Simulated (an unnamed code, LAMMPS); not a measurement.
# How settings change the result for glassy 22SiO2-48B2O3-15CaO-15K2O (mol %) (103 atoms), part 3 of 4

One fixed geometry of glassy 22SiO2-48B2O3-15CaO-15K2O (mol %) (103 atoms) is solved on a ladder of settings. A setting counts as converged where the r.m.s. difference of forces stays under 1 % of the r.m.s. force.

unnamed code; Kohn-Sham DFT, PBE, PAW (set soft_2), plane waves.

The cell: 6 Si, 26 B, 4 Ca, 8 K and 59 O. The quench rate of 20 K/ps far exceeds what a furnace or splat quench reaches. The starting topology of bonds comes from the classical model. Only the Γ point is sampled in the main run, in a cell whose shortest periodic width is 11 Å.

So far. Step 8 (Functional revPBE): Forces differ from the reference by 47 meV/Å r.m.s., 4.0 % of their size; the pressure by +2.3 GPa and the gap by +0.19 eV. Step 9 (Functional RPBE): Forces differ from the reference by 63 meV/Å r.m.s., 5.4 % of their size; the pressure by +2.9 GPa and the gap by +0.041 eV.

## 10. Other settings

Level of this step: Kohn-Sham DFT, RPBE, PAW (set soft_2), plane waves (unnamed code).

This functional strengthens the gradient correction of exchange, which tends to weaken binding against PBE. Changed here: hamiltonian.xc = "rpbe", magnetization.spin_polarized = true and starting moments = "other".

The input, input.yaml:

```yaml
crystal:
  lattice:
    - [11.10995, 0.0, 0.0]
    - [0.0, 11.10995, 0.0]
    - [0.0, 0.0, 11.10995]
  atoms:
    - { symbol: Si, position: [0.48124, 0.72138, 0.19784], spin: 1.0 }
    - { symbol: Si, position: [0.25233, 0.80252, 0.75151], spin: 3.0 }
    - { symbol: Si, position: [0.67027, 0.63704, 0.88742], spin: 2.0 }
    - { symbol: Si, position: [0.85785, 0.16166, 0.28175], spin: 3.0 }
    - { symbol: Si, position: [0.15205, 0.00199, 0.45143], spin: 3.0 }
    - { symbol: Si, position: [0.60026, 0.39135, 0.73522], spin: 3.0 }
    - { symbol: B, position: [0.15286, 0.82033, 0.25438], spin: 1.0 }
    - { symbol: B, position: [0.90765, 0.8097, 0.29395], spin: 1.0 }
    - { symbol: B, position: [0.43698, 0.76121, 0.45481], spin: 3.0 }
    - { symbol: B, position: [0.90061, 0.10529, 0.87845], spin: 1.0 }
    - { symbol: B, position: [0.62517, 0.88713, 0.83712], spin: 3.0 }
    - { symbol: B, position: [0.80307, 0.9382, 0.67639], spin: 2.0 }
    - { symbol: B, position: [0.11007, 0.18558, 0.2496], spin: 2.0 }
    - { symbol: B, position: [0.86169, 0.14027, 0.55443], spin: 1.0 }
    - { symbol: B, position: [0.40233, 0.38036, 0.04771], spin: 1.0 }
    - { symbol: B, position: [0.68583, 0.30241, 0.14796], spin: 2.0 }
    - { symbol: B, position: [0.43669, 0.00996, 0.91627], spin: 3.0 }
    - { symbol: B, position: [0.34836, 0.79265, 0.97644], spin: 1.0 }
    - { symbol: B, position: [0.12884, 0.65577, 0.56631], spin: 3.0 }
    - { symbol: B, position: [0.22486, 0.5964, 0.33652], spin: 2.0 }
    - { symbol: B, position: [0.96305, 0.84759, 0.52864], spin: 2.0 }
    - { symbol: B, position: [0.86666, 0.31064, 0.73063], spin: 1.0 }
    - { symbol: B, position: [0.30015, 0.35834, 0.26984], spin: 1.0 }
    - { symbol: B, position: [0.9318, 0.70135, 0.87258], spin: 1.0 }
    - { symbol: B, position: [0.80457, 0.01, 0.07787], spin: 2.0 }
    - { symbol: B, position: [0.0472, 0.91503, 0.87985], spin: 3.0 }
    - { symbol: B, position: [0.37599, 0.95753, 0.6024], spin: 2.0 }
    - { symbol: B, position: [0.59157, 0.52555, 0.10077], spin: 2.0 }
    - { symbol: B, position: [0.008, 0.52582, 0.73164], spin: 2.0 }
    - { symbol: B, position: [0.15901, 0.98579, 0.09045], spin: 2.0 }
    - { symbol: B, position: [0.38958, 0.25587, 0.8406], spin: 1.0 }
    - { symbol: B, position: [0.71152, 0.81478, 0.15281], spin: 3.0 }
    - { symbol: Ca, position: [0.21471, 0.07758, 0.76665], spin: 2.0 }
    - { symbol: Ca, position: [0.47895, 0.48687, 0.40707], spin: 3.0 }
    - { symbol: Ca, position: [0.67662, 0.17158, 0.85888], spin: 3.0 }
    - { symbol: Ca, position: [0.4163, 0.23455, 0.56313], spin: 1.0 }
    - { symbol: K, position: [0.35406, 0.52822, 0.7045], spin: 3.0 }
    - { symbol: K, position: [0.09197, 0.30206, 0.00088], spin: 2.0 }
    - { symbol: K, position: [0.12298, 0.32618, 0.52225], spin: 1.0 }
    - { symbol: K, position: [0.93694, 0.47892, 0.31691], spin: 1.0 }
    - { symbol: K, position: [0.14849, 0.52609, 0.04489], spin: 2.0 }
    - { symbol: K, position: [0.65007, 0.95804, 0.42296], spin: 3.0 }
    - { symbol: K, position: [0.74532, 0.62919, 0.55032], spin: 2.0 }
    - { symbol: K, position: [0.39905, 0.04629, 0.26584], spin: 1.0 }
    - { symbol: O, position: [0.64739, 0.6097, 0.02819], spin: 2.0 }
    - { symbol: O, position: [0.2134, 0.71281, 0.64125], spin: 2.0 }
    - { symbol: O, position: [0.55457, 0.40114, 0.59654], spin: 2.0 }
    - { symbol: O, position: [0.36372, 0.92095, 0.96374], spin: 1.0 }
    - { symbol: O, position: [0.54039, 0.58501, 0.21285], spin: 1.0 }
    - { symbol: O, position: [0.89162, 0.25567, 0.61086], spin: 2.0 }
    - { symbol: O, position: [0.89447, 0.21985, 0.82774], spin: 2.0 }
    - { symbol: O, position: [0.8459, 0.0834, 0.98788], spin: 1.0 }
    - { symbol: O, position: [0.87491, 0.85101, 0.62522], spin: 3.0 }
    - { symbol: O, position: [0.02201, 0.82367, 0.24109], spin: 3.0 }
    - { symbol: O, position: [0.26063, 0.02353, 0.55734], spin: 2.0 }
    - { symbol: O, position: [0.19402, 0.61594, 0.456], spin: 3.0 }
    - { symbol: O, position: [0.49067, 0.46784, 0.03677], spin: 1.0 }
    - { symbol: O, position: [0.19364, 0.69225, 0.26078], spin: 3.0 }
    - { symbol: O, position: [0.74429, 0.25158, 0.25061], spin: 1.0 }
    - { symbol: O, position: [0.3571, 0.31065, 0.37849], spin: 3.0 }
    - { symbol: O, position: [0.40519, 0.73365, 0.07128], spin: 2.0 }
    - { symbol: O, position: [0.80963, 0.05378, 0.62809], spin: 2.0 }
    - { symbol: O, position: [0.00416, 0.61605, 0.81966], spin: 3.0 }
    - { symbol: O, position: [0.96522, 0.01502, 0.82728], spin: 3.0 }
    - { symbol: O, position: [0.34579, 0.90477, 0.7191], spin: 3.0 }
    - { symbol: O, position: [0.13323, 0.88096, 0.7827], spin: 1.0 }
    - { symbol: O, position: [0.39498, 0.126, 0.88546], spin: 1.0 }
    - { symbol: O, position: [0.51288, 0.29212, 0.79661], spin: 1.0 }
    - { symbol: O, position: [0.40191, 0.86355, 0.51852], spin: 2.0 }
    - { symbol: O, position: [0.30826, 0.264, 0.74042], spin: 3.0 }
    - { symbol: O, position: [0.89658, 0.84574, 0.4135], spin: 2.0 }
    - { symbol: O, position: [0.86476, 0.13702, 0.4292], spin: 1.0 }
    - { symbol: O, position: [0.35515, 0.3331, 0.93886], spin: 1.0 }
    - { symbol: O, position: [0.1879, 0.88793, 0.36452], spin: 3.0 }
    - { symbol: O, position: [0.59254, 0.81038, 0.18651], spin: 2.0 }
    - { symbol: O, position: [0.03529, 0.95793, 0.52612], spin: 1.0 }
    - { symbol: O, position: [0.1836, 0.29171, 0.2535], spin: 1.0 }
    - { symbol: O, position: [0.4801, 0.03948, 0.60294], spin: 1.0 }
    [... 19 atom lines left out ...]
    - { symbol: O, position: [0.80858, 0.67324, 0.87053], spin: 1.0 }
    - { symbol: O, position: [0.59971, 0.76092, 0.85642], spin: 2.0 }
    - { symbol: O, position: [0.03082, 0.7368, 0.53268], spin: 3.0 }
    - { symbol: O, position: [0.11644, 0.97493, 0.97346], spin: 3.0 }
    - { symbol: O, position: [0.29659, 0.73857, 0.87422], spin: 1.0 }
    - { symbol: O, position: [0.72927, 0.92074, 0.77598], spin: 2.0 }
kpoints:
  mp_grid: { grid: [1, 1, 1] }
hamiltonian:
  xc: rpbe
scf:
  occupations: { method: gaussian, width: 0.05 }
output:
  forces: true
  stress: true
  populations: true
  dos:
    method: { smearing: { sigma: 0.15 } }
    de: 0.1
    projected: { site_lists: { B: [B], Ca: [Ca], K: [K], O: [O], Si: [Si] } }
  eigenvalues: true
magnetization:
  spin_polarized: true
```

Started as:

```sh
> dft run input.yaml --threads 4 --pin off --max-ram 8192MiB --backend cpu --events-out ev --progress --plain --runs-dir out
```

Numbers of over 12 decimals in the logs are rounded to 6 here.

The program printed:

```text
[...]
Crystal: 103 atoms, lattice volume = 1371.312 Å³
Basis set: ecut = 420 eV, 26865 PW (Γ), exchange–correlation on 150×150×150 points (8 copies of the dense FFT grid, shifted against one another)
Bands: 490, of which v1, the nominal top of the filled ones, is band 284 counted from 1 (283 counted from 0)
Symmetry: 1 space group operations
[...]
k-points: 1
[...]
Starting moments: Σ|m| = 205 μB on 103 of 103 sites
[...]
SCF iter   1: F=—  HF=-61101.404076 eV  |F-HF|=—  |Δ(HF+E_count)|=         —  Δρ=1.63e-1 (↑1.45e-1 ↓1.63e-1)  dr2=9.19e2  dr2_m=2.41e2  M=23.964 μB ∫|m|=31.328 μB  β_m=0.30  ethr=3.10e-3  ⟨swp⟩=12.5  Hψ=6089  notcnv=0  defer=100
[...]
spin=Collinear: Kerker preconditioning applied to the charge; magnetization (m = ρ↑ − ρ↓) channel mixes plain (no charge-response kernel on spin).
SCF iter   2: F=—  HF=-61141.641413 eV  |F-HF|=—  |Δ(HF+E_count)|=    4.02e1  Δρ=1.41e-1 (↑1.01e-1 ↓1.41e-1)  dr2=7.58e1  dr2_m=1.74e2  M=0.000 μB ∫|m|=11.342 μB  β_m=0.30  ethr=3.10e-3  ⟨swp⟩=4.0  Hψ=2268  notcnv=0  defer=204
[...]
spin=Collinear: Resta preconditioning applied to the charge; magnetization (m = ρ↑ − ρ↓) channel mixes plain (no charge-response kernel on spin).
SCF iter   3: F=—  HF=-61172.111309 eV  |F-HF|=—  |Δ(HF+E_count)|=    3.05e1  Δρ=9.37e-2 (↑7.83e-2 ↓9.37e-2)  dr2=2.71e1  dr2_m=8.88e1  M=0.000 μB ∫|m|=8.855 μB  β_m=0.30  ethr=3.10e-3  ⟨swp⟩=3.0  Hψ=2347  notcnv=0  defer=203
[...]
SCF iter   6: F=—  HF=-61205.061968 eV  |F-HF|=—  |Δ(HF+E_count)|=    5.71e0  Δρ=3.17e-2 (↑3.17e-2 ↓3.07e-2)  dr2=4.40e-1  dr2_m=1.22e1  M=0.000 μB ∫|m|=4.248 μB  β_m=0.30  ethr=1.52e-4  ⟨swp⟩=5.5  Hψ=1483  notcnv=0  defer=202
[...]
spin-set hold released at iteration 6 (site moments contracting): the magnetisation degrees of freedom join the quasi-Newton model from the next iteration; the mixer history was flushed
SCF iter   7: F=—  HF=-61207.922688 eV  |F-HF|=—  |Δ(HF+E_count)|=    2.86e0  Δρ=2.27e-2 (↑2.27e-2 ↓2.25e-2)  dr2=2.16e-1  dr2_m=6.40e0  M=0.000 μB ∫|m|=3.315 μB  β_m=0.65  ethr=7.75e-5  ⟨swp⟩=2.5  Hψ=1853  notcnv=0  defer=202
SCF iter   8: F=—  HF=-61211.053456 eV  |F-HF|=—  |Δ(HF+E_count)|=    3.13e0  Δρ=2.00e-3 (↑2.00e-3 ↓8.65e-4)  dr2=3.33e-2  dr2_m=2.01e-2  M=0.000 μB ∫|m|=0.570 μB  β_m=0.69  ethr=3.81e-5  ⟨swp⟩=6.5  Hψ=1830  notcnv=0  defer=202
[...]
SCF iter  16: F=—  HF=-61211.077541 eV  |F-HF|=—  |Δ(HF+E_count)|=   2.70e-8  Δρ=7.63e-7 (↑7.27e-7 ↓7.63e-7)  dr2=1.73e-8  dr2_m=2.32e-9  M=0.000 μB ∫|m|=0.000 μB  β_m=0.73  ethr=1.76e-11  ⟨swp⟩=17.0  Hψ=5985  notcnv=0
SCF iter  17: F=-61211.077541 eV  HF=-61211.077541 eV  |F-HF|=2.50e-9  |Δ(HF+E_count)|=   1.03e-8  Δρ=3.00e-7 (↑2.96e-7 ↓3.00e-7)  dr2=3.78e-9  dr2_m=2.90e-10  M=0.000 μB ∫|m|=0.000 μB  ethr=3.05e-12  ⟨swp⟩=3.0  Hψ=1826  notcnv=0
SCF 1 converged in 17 iterations: F = -61211.077541 eV  dr2 = 3.78e-9
[...]
WARN: the starting moments were not kept: the SCF closed with an absolute magnetisation of 5.8e-5 μB, where they sum to 205 μB in size (103 sites). That is at most 0.1 of that sum. Measured as dr2_m measures the in/out step, that magnetisation stands 4.4e-11 eV from none, [...]
SCF converged after 17 iterations
Magnetization: 0.0000 μB (284.0000 up, 284.0000 down)
Absolute magnetization: 0.0001 μB (∫|ρ↑−ρ↓|, with the PAW one-centre terms)
[...]
Per-site moments (μB) at R_I (Å): [(1.3848720744027017e-7, 0.655157), (4.600169426880828e-8, 0.651994), (9.59996132845733e-8, 0.659762), (4.8093987639410415e-8, 0.670358), (1.3860046260521604e-7, 0.666530), [...]
Free energy (F): -61211.077541 eV
[...]
Internal energy: -61211.077541 eV  (E = F + TS)
E sigma→0 (E₀):  -61211.077541 eV
Fermi energy:    5.613206 eV
[...]
Σ components = -61211.077541   (vs F -61211.077541, Δ=0.00e0)
--- Forces (eV/Å), atoms counted from 1 ---
  atom   1  Si    -1.18374574    -1.88332480     1.21506528
  atom   2  Si    -3.44058587    -0.21811002    -2.11636868
  atom   3  Si    -0.06821194    -0.52936837     0.96589188
  atom   4  Si     0.12957848     0.19481464    -0.46856675
[...]
atom 103  O     -1.08754230     0.32757876     0.12428890
  max |Σ_I F_I| component: 5.74e-5 eV/Å
--- Stress (GPa, compression-positive) ---
        1.746797      -0.718998      -0.746600
       -0.718990      -2.420434      -0.562222
       -0.746604      -0.562225      -1.604240
  P = ⅓ Tr σ = -0.7593 GPa (-7.593 kbar)
--- Band table (eV) ---
[...]
--- Löwdin populations: 103 sites ---
  site symbol       q [e]    m [muB]
     0     Si      2.2365     0.0000
     1     Si      2.2495     0.0000
     2     Si      2.2163     0.0000
[...]
102      O      6.4078     0.0000
  spilling = 0.009711 (of n_electrons = 568.000000)
```

It took 73 s on 4 threads of Arm Neoverse V2, shared host; peak memory 3.5 GiB.

The program notes that starting moments were not kept.

Forces differ from the reference by 63 meV/Å r.m.s., 5.4 % of their size; the pressure by +2.9 GPa and the gap by +0.041 eV. It took 73 s and 17 cycles; the reference's time can't be set against it, since the two runs asked for unlike analyses.

## 11. The ladder side by side

Differences are against the plane-wave reference (Kohn-Sham DFT, PBE, PAW (set soft_2), plane waves), whose r.m.s. force component is 1.17 eV/Å. Energies are set beside the reference only for runs with its functional, potentials and electron count. Times are for 4 threads of Arm Neoverse V2, shared host. The reference's time includes grids, which some other runs skip.

```tsv
run	Δ force, r.m.s. (meV/Å)	share of r.m.s. force (%)	Δ energy (meV/atom)	Δ pressure (GPa)	Δ gap (eV)	cycles	time	host memory (GiB)
reference	-	-	-	-	-	11	24 s	1.8
accuracy high	0.003	3.0e-4	0	0	0	13	26 s	2.0
dispersion D4 ‡	15.1	1.29	-	-1.36	0	11	23 s	1.8
k-mesh 2×2×2	2.85	0.244	-0.288	8.0e-4	-6.0e-4	11	3.5 min	6.1
support functions medium	1.26	0.108	-4.75	0.0176	-4.0e-4	15	3.4 min	4.3
functional revPBE	47.0	4.02	-	2.30	0.186	10	20 s	1.8
functional RPBE	62.6	5.36	-	2.93	0.0408	10	20 s	1.8
hamiltonian.xc = "rpbe", magnetization.spin_polarized = true and starting moments = "other"	62.6	5.36	-	2.93	0.0408	17	73 s	3.5
```

‡ The program warns that the dispersion model switches parameters near this geometry, so part of these differences may be an artefact.

## 12. What the reference run shows

With the settings judged, the reference run is read for its physics.

Length of the force by element:

```tsv
element	coordination	atoms	mean length of the force (eV/Å)	spread	least	most
B	all	26	2.36	0.801	0.584	4.18
Ca	all	4	1.13	0.391	0.686	1.62
K	all	8	0.926	0.838	0.195	2.49
O	all	59	1.71	0.733	0.592	3.84
Si	all	6	2.21	1.18	0.521	4.01
```

Löwdin charges by element (they lack the spilled electrons, 0.054 e an atom on average):

```tsv
element	coordination	atoms	mean charge (e)	spread	least	most
B	all	26	0.582	0.0546	0.490	0.683
Ca	all	4	1.79	0.0297	1.74	1.82
K	all	8	0.880	0.0168	0.853	0.908
O	all	59	-0.576	0.148	-1.03	-0.384
Si	all	6	1.71	0.0538	1.62	1.77
```

States in the cell by windows of 1 eV, zero at the Fermi level; the larger projections on atomic orbitals stand beside the total:

```tsv
from (eV)	to (eV)	total	O p	B p
-14	-13	0.0	0.0	0.0
-13	-12	6.2	4.3	0.3
-12	-11	12.7	8.7	1.0
-11	-10	18.9	13.1	2.4
-10	-9	26.3	18.4	4.4
-9	-8	21.5	14.9	4.7
-8	-7	27.0	19.0	6.0
-7	-6	26.2	20.0	3.8
-6	-5	43.8	36.9	3.4
-5	-4	55.0	49.4	2.2
-4	-3	58.2	54.4	1.3
-3	-2	36.3	34.3	0.6
-2	-1	20.5	19.5	0.3
-1	0	1.5	1.5	0.0
0	1	1.0	0.0	0.0
1	2	3.0	0.2	0.0
2	3	16.9	1.7	4.3
3	4	33.8	2.7	6.7
4	5	45.4	3.3	7.4
```

The curve was stored every 0.100 eV, coarse against its broadening of 0.08 eV, so these counts are rough.

Between -26 and -14 eV lie 190 more states.

The stored curve holds about 544 of the 568 electrons; the rest, give or take the few that broadening carries across the Fermi level, lie in deeper levels below its range.

The levels nearest the highest filled one (over half full), pooled over k-points and spins:

```tsv
level less the highest filled one (eV)	occupation
-0.477	2
-0.347	2
-0.301	2
-0.251	2
-0.124	2
0	2
1.97	0
2.87	0
3.11	0
3.42	0
3.53	0
3.64	0
```

Valence density in the bc plane at fractional x = 0.136, with atoms of Si and B and K and O within 0.2 Å of it. It is the smooth field of the valence electrons, not physical close to the nuclei.

Ten steps, logarithmic in the rise over the least value, from '0' (0.0 e/Å³) to '9' (6.6 e/Å³), each cell a mean:
```
8531002467753135653100000013689
7421000245431001211000000012578
3210000011100000000000000123344
2221100000000000000000001356642
2344200000000000000000013589863
2454310000000000110000113589863
1333200000000011222112222356542
0111000000000013454333432222211
0000000011211124665445542100000
1110000145653123555545532100112
3211001368885312334444432101233
3321101478886311134554321101234
2233221257764200246654211112333
2456642123432000245653101234543
3579963111110000133432101356654
3589974222210001122332222467653
1356754455431001112345544455432
1124445677642000112356655444311
1355555566531000001245544454321
3689854344321000111122222355543
5799853111110123432100001245554
5677642123211257775200000124454
5443322356642368887310000012356
7521112578763368886300000002578
```
Columns run along b (11.1 Å), rows up along c (11.1 Å). Atoms in or near the plane, at fractional coordinates: Si at (0.00, 0.45), B at (0.82, 0.25), B at (0.66, 0.57), K at (0.33, 0.52), K at (0.53, 0.04), O at (0.88, 0.78), O at (0.12, 0.36), O at (0.10, 0.15).

(Continued in part 4 of 4.)

[Logs are printed without paths, hosts, clocks, repeated set-up lines and the standing remarks that a program may print on its own settings, such as how far it seeks lower states.]

[Hosts, paths, dates, database ids (printed as entryN), source tags and the programs' standing remarks are cut or masked in the printed files.]
